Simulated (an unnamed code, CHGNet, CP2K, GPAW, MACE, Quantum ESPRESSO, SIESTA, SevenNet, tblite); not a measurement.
**CP2K on H-capped Ge nanowire along [001] with a Si core (65 atoms): settings against a plane-wave reference**

Aim: run H-capped Ge nanowire along [001] with a Si core (65 atoms) in CP2K and see how near its forces come to a plane-wave reference.

Main program and level: CP2K 2026.2; the method is named at each step.

**1. The structure**

The cell holds 65 atoms: 28 Ge, 9 Si and 28 H. Its edges and angles: a = 26.501 Å, b = 26.501 Å, c = 5.658 Å, α = 90.0°, β = 90.0°, γ = 90.0°. It derives from Ge (diamond-structure). Round section of size parameter 6.53 Å cut from diamond-structure Ge (a = 5.658 Å) along [001], 1 period, broken bonds capped with H, 12 Å of vacuum, Si core of radius 3.59 Å. Then every atom was moved at random, 0.02 Å r.m.s. a Cartesian component (hydrogen 0.6 of that). Regions: wire, 37 atoms (28 Ge and 9 Si); hydrogen, 28 atoms (28 H). Vacuum lies along a and b. The structure's axis is c.

The yardstick, on the same geometry:

```
method                                           : Kohn-Sham DFT, PBE, SSSP efficiency 1.3.0 pseudopotentials, plane waves (Quantum ESPRESSO 7.5); sssp-pbe-1.3.0-efficiency, cutoffs 45/360 Ry, Γ point
r.m.s. force component                           : 0.5576 eV/Å
longest force                                    : 2.14 eV/Å
gap (highest filled to lowest empty level) : 2.054 eV
time                                             : 7.8 min on 4 MPI ranks of Arm Neoverse V1, shared host
CPU time                                         : 31 min
```

**2. PBE, DZVP-UZH, 450/50 Ry, diagonalisation**

Method: Kohn-Sham DFT, PBE, GTH-PBE pseudopotentials, Gaussian and plane waves, DZVP-MOLOPT (UZH set), diagonalisation.

Contents of input.inp:

```
&GLOBAL
  PROJECT cell
  RUN_TYPE ENERGY_FORCE
  PRINT_LEVEL LOW
&END GLOBAL
&FORCE_EVAL
  METHOD QS
  &DFT
    BASIS_SET_FILE_NAME BASIS_MOLOPT_UZH
    POTENTIAL_FILE_NAME POTENTIAL_UZH
    &MGRID
      CUTOFF 450
      REL_CUTOFF 50
    &END MGRID
    &QS
      EPS_DEFAULT 1.0E-12
    &END QS
    &SCF
      SCF_GUESS ATOMIC
      EPS_SCF 5.0E-06
      MAX_SCF 200
      ADDED_MOS 14
      &DIAGONALIZATION
        ALGORITHM STANDARD
      &END DIAGONALIZATION
      &SMEAR ON
        METHOD FERMI_DIRAC
        ELECTRONIC_TEMPERATURE [K] 580
      &END SMEAR
      &MIXING
        METHOD BROYDEN_MIXING
        ALPHA 0.2
        NBROYDEN 12
        BETA 0.05
      &END MIXING
      &PRINT
        &RESTART OFF
        &END RESTART
      &END PRINT
    &END SCF
    &XC
      &XC_FUNCTIONAL PBE
      &END XC_FUNCTIONAL
    &END XC
    &PRINT
      &MULLIKEN ON
      &END MULLIKEN
      &HIRSHFELD ON
        SHAPE_FUNCTION DENSITY
      &END HIRSHFELD
      &MO ON
        EIGENVALUES T
        OCCUPATION_NUMBERS T
        MO_INDEX_RANGE 77 100
        &EACH
          QS_SCF 0
        &END EACH
        ADD_LAST NUMERIC
      &END MO
    &END PRINT
  &END DFT
  &SUBSYS
    &CELL
      A 26.50091 0.00000 0.00000
      B 0.00000 26.50091 0.00000
      C 0.00000 0.00000 5.65800
    &END CELL
    &TOPOLOGY
      COORD_FILE_NAME structure.xyz
      COORD_FILE_FORMAT XYZ
    &END TOPOLOGY
    &KIND Ge
      BASIS_SET DZVP-MOLOPT-PBE-GTH-q4
      POTENTIAL GTH-PBE-q4
    &END KIND
    &KIND Si
      BASIS_SET DZVP-MOLOPT-PBE-GTH-q4
      POTENTIAL GTH-PBE-q4
    &END KIND
    &KIND H
      BASIS_SET DZVP-MOLOPT-PBE-GTH-q1
      POTENTIAL GTH-PBE-q1
    &END KIND
  &END SUBSYS
  &PRINT
    &FORCES ON
    &END FORCES
  &END PRINT
&END FORCE_EVAL
```

Contents of structure.xyz:

```xyz
65

Ge 9.29387 9.25544 1.43498
Ge 9.22285 11.25282 2.85010
Ge 7.24164 11.24275 4.27671
Ge 7.26496 13.23826 0.00136
Ge 9.26763 13.25523 1.38219
Ge 9.24246 15.23882 2.83754
Ge 7.26973 15.22822 4.21889
Ge 9.26498 17.26932 1.39413
Ge 13.18950 7.23899 2.80422
Ge 11.21307 7.22812 4.28073
Ge 11.27587 9.19158 0.02801
Ge 13.23323 9.26207 1.42898
Si 13.21070 11.25494 2.79166
Si 11.28541 11.24460 4.24537
Si 11.27826 13.25708 0.00464
Si 13.22210 13.24621 1.42989
Si 13.25761 15.26929 2.82408
Si 11.22685 15.27009 4.24786
Ge 11.26819 17.26932 5.63531
Ge 13.26848 17.26243 1.44483
Ge 13.25337 19.29001 2.82985
Ge 11.26633 19.32897 4.25951
Ge 15.18052 7.23899 4.23235
Ge 15.23140 9.27373 0.04232
Ge 17.29555 9.25120 1.41331
Ge 17.24891 11.21625 2.80790
Si 15.28095 11.27110 4.19829
Si 15.28970 13.23641 5.65279
Ge 17.27250 13.29683 1.46186
Ge 17.26269 15.22636 2.80478
Si 15.23696 15.26161 4.22008
Ge 15.30507 17.26799 0.00543
Ge 17.32391 17.30536 1.37721
Ge 15.20463 19.24178 4.27784
Ge 19.29107 11.21651 4.19337
Ge 19.23489 13.22819 0.04662
Ge 19.27862 15.19986 4.23597
H 7.97783 9.25067 0.54294
H 9.20483 7.98684 2.25986
H 7.22971 10.00462 5.10623
H 5.97834 11.23321 3.35587
H 5.99292 13.24886 0.86601
H 6.01915 15.22212 3.38309
H 7.22335 16.48754 5.17283
H 8.01202 17.24229 0.57355
H 9.21437 18.52652 2.28696
H 13.27987 5.94972 1.92049
H 10.00939 7.23952 3.34139
H 11.22552 6.00564 5.11500
H 13.26132 20.47381 1.97679
H 9.98899 19.25238 3.33533
H 11.23718 20.51488 5.14522
H 16.47138 7.23687 3.35633
H 15.21682 6.02286 5.11868
H 18.46239 9.21993 0.52031
H 17.23407 7.99718 2.34360
[... 5 atom lines left out ...]
H 20.50481 11.25308 3.37652
H 20.50746 13.26079 0.84678
H 20.48414 15.25790 3.35316
H 19.28180 16.49973 5.14029
```

Launch:

```
$ OMP_NUM_THREADS=2 cp2k.psmp -i input.inp > output.txt
```

Numbers of over 12 decimals in the logs are rounded to 6 here.

What it wrote:

```text
CP2K| version string:                                       CP2K version 2026.2
 CP2K| Input file name                                                 input.inp
 GLOBAL| Basis set file name                                    BASIS_MOLOPT_UZH
 GLOBAL| Potential file name                                       POTENTIAL_UZH
 GLOBAL| Run type                                                   ENERGY_FORCE
 GLOBAL| Total number of message passing processes                             1
 GLOBAL| Number of threads for this process                                    2
 TOTAL NUMBERS AND MAXIMUM NUMBERS
  Total number of            - Atomic kinds:                                   3
                             - Atoms:                                         65
                             - Shell sets:                                    65
                             - Shells:                                       269
                             - Primitive Cartesian functions:                288
                             - Cartesian basis functions:                    658
                             - Spherical basis functions:                    621
  Maximum angular momentum of- Orbital basis functions:                        2
                             - Local part of the GTH pseudopotential:          2
                             - Non-local part of the GTH pseudopotential:      4
 SCF PARAMETERS         Density guess:                                    ATOMIC
                        max_scf:                                             200
                        eps_scf:                                        5.00E-06
                        added MOs                                        14    0
                        Mixing method:                            BROYDEN_MIXING
                                                charge density mixing in g-space
                        Smear method:                                FERMI_DIRAC
                        Electronic temperature [K]:                        580.0
                        Electronic temperature [a.u.]:                  1.84E-03
                        Accuracy threshold:                             1.00E-10
 Extrapolation method: initial_guess
 Number of electrons:                                                        176
 Number of occupied orbitals:                                                 88
 Number of molecular orbitals:                                               102
 Number of orbital functions:                                                621
 Number of independent orbital functions:                                    621
 SCF WAVEFUNCTION OPTIMIZATION
  Step     Update method      Convergence         Total energy    Change
     1 NoMix/Diag. 0.20E+00    0.74708346      -160.9246772998 -1.61E+02
     2 Broy./Diag. 0.20E+00    0.05574409      -157.1477327634  3.78E+00
     3 Broy./Diag. 0.20E+00    0.15994584      -160.5836872412 -3.44E+00
     4 Broy./Diag. 0.20E+00    0.02030618      -161.8808947532 -1.30E+00
[...]
13 Broy./Diag. 0.20E+00    0.00001138      -161.3867326929 -1.63E-04
    14 Broy./Diag. 0.20E+00    0.00000459      -161.3868315931 -9.89E-05
  *** SCF run converged in    14 steps ***
  Electronic density on regular grids:       -175.9999999999        0.0000000001
  Core density on regular grids:              175.9999999995       -0.0000000005
  Total charge density on r-space grids:       -0.0000000004
  Total charge density g-space grids:          -0.0000000004
  Overlap energy of the core charge distribution:               2.98772e-05
  Self energy of the core charge distribution:               -365.544327
  Core Hamiltonian energy:                                     88.161809
  Hartree energy:                                             169.065950
  Exchange-correlation energy:                                -53.070294
  Electronic entropic energy:                                  -1.2058e-10
  Fermi energy:                                                -0.072604
  Total energy:                                              -161.386832
  Total energy (extrapolated to T->0):                       -161.386832
 MO| EIGENVALUES AND OCCUPATION NUMBERS
 MO|
 MO|  Index      Eigenvalue [a.u.]        Eigenvalue [eV]             Occupation
 MO|     77              -0.162579              -4.424008               2.000000
 MO|     78              -0.158334              -4.308493               2.000000
 MO|     79              -0.154671              -4.208818               2.000000
[...]
MO|     99              -0.001508              -0.041042               0.000000
 MO|    100               0.002148               0.058455               0.000000
 MO| Sum:                                                             176.000000
 MO| E(Fermi):           -0.072604 a.u.         -1.975658 eV
 !-----------------------------------------------------------------------------!
                     Mulliken Population Analysis
 #  Atom  Element  Kind  Atomic population                           Net charge
       1     Ge       1          3.680708                              0.319292
       2     Ge       1          4.182692                             -0.182692
       3     Ge       1          3.732540                              0.267460
[...]
64     H        3          1.068650                             -0.068650
      65     H        3          1.109964                             -0.109964
 # Total charge                            176.000000                  0.000000
 !-----------------------------------------------------------------------------!
 !-----------------------------------------------------------------------------!
                           Hirshfeld Charges
  #Atom  Element  Kind  Ref Charge     Population                    Net charge
      1       Ge     1       4.000          3.899                         0.101
      2       Ge     1       4.000          3.990                         0.010
      3       Ge     1       4.000          3.886                         0.114
[...]
64       H      3       1.000          1.063                        -0.063
     65       H      3       1.000          1.058                        -0.058
  Total Charge                                                           -0.000
 !-----------------------------------------------------------------------------!
 ENERGY| Total FORCE_EVAL ( QS ) energy [hartree]           -161.386942
 FORCES| Atomic forces [hartree/bohr]
 FORCES|   Atom     x               y               z               |f|
 FORCES|      1 -1.24580994E-02  8.35768446E-03 -9.74284525E-03   1.78879335E-02
 FORCES|      2  1.42083311E-02  2.05298297E-03  5.86015288E-03   1.55058957E-02
 FORCES|      3 -5.50108931E-03  1.59327729E-02 -1.86819848E-02   2.51621102E-02
[...]
FORCES|     64  1.47441964E-02 -1.94101617E-03 -9.96529762E-03   1.79015650E-02
 FORCES|     65  3.20971162E-03 -9.11816045E-03 -1.16483850E-02   1.51369737E-02
 FORCES| Sum    -4.09209910E-07  1.61275631E-06 -4.18917161E-06
 FORCES| Total atomic force                                       4.50750424E-06
```

Banners, paths, timers and routine set-up lines are dropped from the logs unmarked, and long logs keep their key lines alone; longer cuts are marked.

Compared with the plane-wave run:

| Quantity | Value |
| --- | --- |
| r.m.s. force component | 0.5489 eV/Å |
| r.m.s. difference of force components | 23.61 meV/Å |
| longest difference of force vectors | 73.91 meV/Å |
| force difference over r.m.s. force | 4.234 % |
| slope of forces against the reference's | 0.9837 |
| correlation of force components | 0.9992 |
| gap (highest filled to lowest empty level) | 2.124 eV |
| gap difference | 0.0702 eV |

Length of the force difference by element (eV/Å):

| element | atoms | mean | most |
| --- | --- | --- | --- |
| Ge | 28 | 0.042 | 0.074 |
| H | 28 | 0.030 | 0.070 |
| Si | 9 | 0.046 | 0.057 |

Levels nearest the highest filled one (eV from it): -1.39, -1.28, -1.18, -0.92, -0.87, -0.81, -0.80, -0.74, -0.29, -0.27, -0.16, 0.00, 2.12, 2.19, 2.24, 2.27, 2.38, 2.47, 2.59, 2.70, 2.74, 2.78, 2.99, 3.09.

A closer look about Si27, one of the 9 Si atoms: 9 atoms, nearest first, numbered in the order of the input, with positions taken from that point.

| atom | x | y | z | distance (Å) | bonds | Hirshfeld charge (e) | Fx | Fy | Fz (eV/Å) |
| --- | --- | --- | --- | --- | --- | --- | --- | --- | --- |
| Si27 | 0.00 | 0.00 | 0.00 | 0.00 | 4 | 0.00 | -0.77 | -0.01 | 0.41 |
| Ge26 | 1.97 | -0.05 | -1.39 | 2.41 | 4 | 0.01 | 0.10 | 0.39 | 0.37 |
| Si28 | 0.01 | 1.97 | 1.45 | 2.45 | 4 | 0.00 | -0.58 | 0.28 | -0.25 |
| Ge24 | -0.05 | -2.00 | 1.50 | 2.50 | 4 | 0.01 | 0.34 | 0.18 | -0.89 |
| Si13 | -2.07 | -0.02 | -1.41 | 2.50 | 4 | 0.00 | 0.40 | 0.39 | 0.69 |
| Ge29 | 1.99 | 2.03 | -2.74 | 3.94 | 4 | 0.01 | -0.54 | -0.94 | -0.85 |
| Si16 | -2.06 | 1.98 | -2.77 | 3.98 | 4 | 0.00 | 0.47 | 0.19 | -0.29 |
| Ge25 | 2.01 | -2.02 | -2.78 | 3.99 | 4 | 0.11 | -1.53 | -0.24 | 0.59 |
| Ge12 | -2.05 | -2.01 | -2.77 | 3.99 | 4 | 0.01 | 0.15 | 0.05 | 0.35 |

Forces lie 4.2 % from the reference's.

**3. PBE, TZV2P-UZH, 450/50 Ry, diagonalisation**

Method: Kohn-Sham DFT, PBE, GTH-PBE pseudopotentials, Gaussian and plane waves, TZV2P-MOLOPT (UZH set), diagonalisation.

Changes to input.inp since step 2:

```diff
@@ -67,8 +67,31 @@
     &END CELL
-    &TOPOLOGY
-      COORD_FILE_NAME structure.xyz
-      COORD_FILE_FORMAT XYZ
-    &END TOPOLOGY
+    &COORD
+      Ge 9.29387 9.25544 1.43498
+      Ge 9.22285 11.25282 2.85010
+      Ge 7.24164 11.24275 4.27671
+      Ge 7.26496 13.23826 0.00136
+      Ge 9.26763 13.25523 1.38219
+      Ge 9.24246 15.23882 2.83754
+      Ge 7.26973 15.22822 4.21889
+      Ge 9.26498 17.26932 1.39413
+      Ge 13.18950 7.23899 2.80422
+      Ge 11.21307 7.22812 4.28073
+      Ge 11.27587 9.19158 0.02801
+      Ge 13.23323 9.26207 1.42898
+      Si 13.21070 11.25494 2.79166
+      Si 11.28541 11.24460 4.24537
+      Si 11.27826 13.25708 0.00464
+      Si 13.22210 13.24621 1.42989
+      Si 13.25761 15.26929 2.82408
+      Si 11.22685 15.27009 4.24786
+      Ge 11.26819 17.26932 5.63531
+      Ge 13.26848 17.26243 1.44483
+[... 41 atom lines left out ...]
+      H 20.50481 11.25308 3.37652
+      H 20.50746 13.26079 0.84678
+      H 20.48414 15.25790 3.35316
+      H 19.28180 16.49973 5.14029
+    &END COORD
     &KIND Ge
-      BASIS_SET DZVP-MOLOPT-PBE-GTH-q4
+      BASIS_SET TZV2P-MOLOPT-PBE-GTH-q4
       POTENTIAL GTH-PBE-q4
@@ -76,3 +99,3 @@
     &KIND Si
-      BASIS_SET DZVP-MOLOPT-PBE-GTH-q4
+      BASIS_SET TZV2P-MOLOPT-PBE-GTH-q4
       POTENTIAL GTH-PBE-q4
@@ -80,3 +103,3 @@
     &KIND H
-      BASIS_SET DZVP-MOLOPT-PBE-GTH-q1
+      BASIS_SET TZV2P-MOLOPT-PBE-GTH-q1
       POTENTIAL GTH-PBE-q1
```

Launch:

```
$ OMP_NUM_THREADS=1 mpirun -np 4 cp2k.psmp -i input.inp > output.txt
```

What it wrote:

```text
CP2K| version string:                                       CP2K version 2026.2
 CP2K| Input file name                                                 input.inp
 GLOBAL| Basis set file name                                    BASIS_MOLOPT_UZH
 GLOBAL| Potential file name                                       POTENTIAL_UZH
 GLOBAL| Run type                                                   ENERGY_FORCE
 GLOBAL| Total number of message passing processes                             4
 GLOBAL| Number of threads for this process                                    1
[... lines left out ...]
                        Smear method:                                FERMI_DIRAC
[... lines left out ...]
 Number of electrons:                                                        176
[... lines left out ...]
  Step     Update method    Convergence         Total energy    Change
[... lines left out ...]
  *** SCF run converged in    15 steps ***
[... lines left out ...]
  Fermi energy:                                                -0.072397
  Total energy:                                              -161.495333
  Total energy (extrapolated to T->0):                       -161.495333
[... lines left out ...]
 MO| E(Fermi):           -0.072397 a.u.         -1.970018 eV
[... lines left out ...]
                           Hirshfeld Charges
  #Atom  Element  Kind  Ref Charge     Population                    Net charge
      1       Ge     1       4.000          3.897                         0.103
      2       Ge     1       4.000          3.990                         0.010
      3       Ge     1       4.000          3.884                         0.116
[...]
64       H      3       1.000          1.065                        -0.065
     65       H      3       1.000          1.059                        -0.059
  Total Charge                                                           -0.000
 !-----------------------------------------------------------------------------!
 ENERGY| Total FORCE_EVAL ( QS ) energy [hartree]           -161.495358
 FORCES| Atomic forces [hartree/bohr]
 FORCES|   Atom     x               y               z               |f|
 FORCES|      1 -1.21829127E-02  8.41424139E-03 -9.67153699E-03   1.76850628E-02
 FORCES|      2  1.43250741E-02  2.42175815E-03  5.67927016E-03   1.55989349E-02
 FORCES|      3 -5.20146631E-03  1.57573031E-02 -1.81753122E-02   2.46107665E-02
[...]
FORCES|     64  1.49426701E-02 -1.93699612E-03 -1.01741143E-02   1.81809776E-02
 FORCES|     65  3.02955725E-03 -8.81475437E-03 -1.12721899E-02   1.46267008E-02
 FORCES| Sum    -9.86945684E-07  1.55603298E-06 -1.48056512E-06
 FORCES| Total atomic force                                       2.36376257E-06
```

Against the reference:

* r.m.s. force component: 0.5485 eV/Å
* r.m.s. difference of force components: 19.42 meV/Å
* longest difference of force vectors: 69.26 meV/Å
* force difference over r.m.s. force: 3.482 %
* slope of forces against the reference's: 0.9832
* correlation of force components: 0.9995
* gap (highest filled to lowest empty level): 2.069 eV
* gap difference: 0.0152 eV

Against the first run (4.2 %), the force difference from the reference is 3.5 %, with 1465 basis functions against 621: the larger basis brings the forces nearer.

(Part 1 of 4 ends here.)

[Also dropped from logs without a mark: logging warnings of Python, and SIESTA's first energy breakdown and zero terms.]

[Logs are printed without paths, hosts, clocks, repeated set-up lines and the standing remarks that a program may print on its own settings, such as how far it seeks lower states.]

[Hosts, paths, dates, database ids (printed as entryN), source tags and the programs' standing remarks are cut or masked in the printed files.]
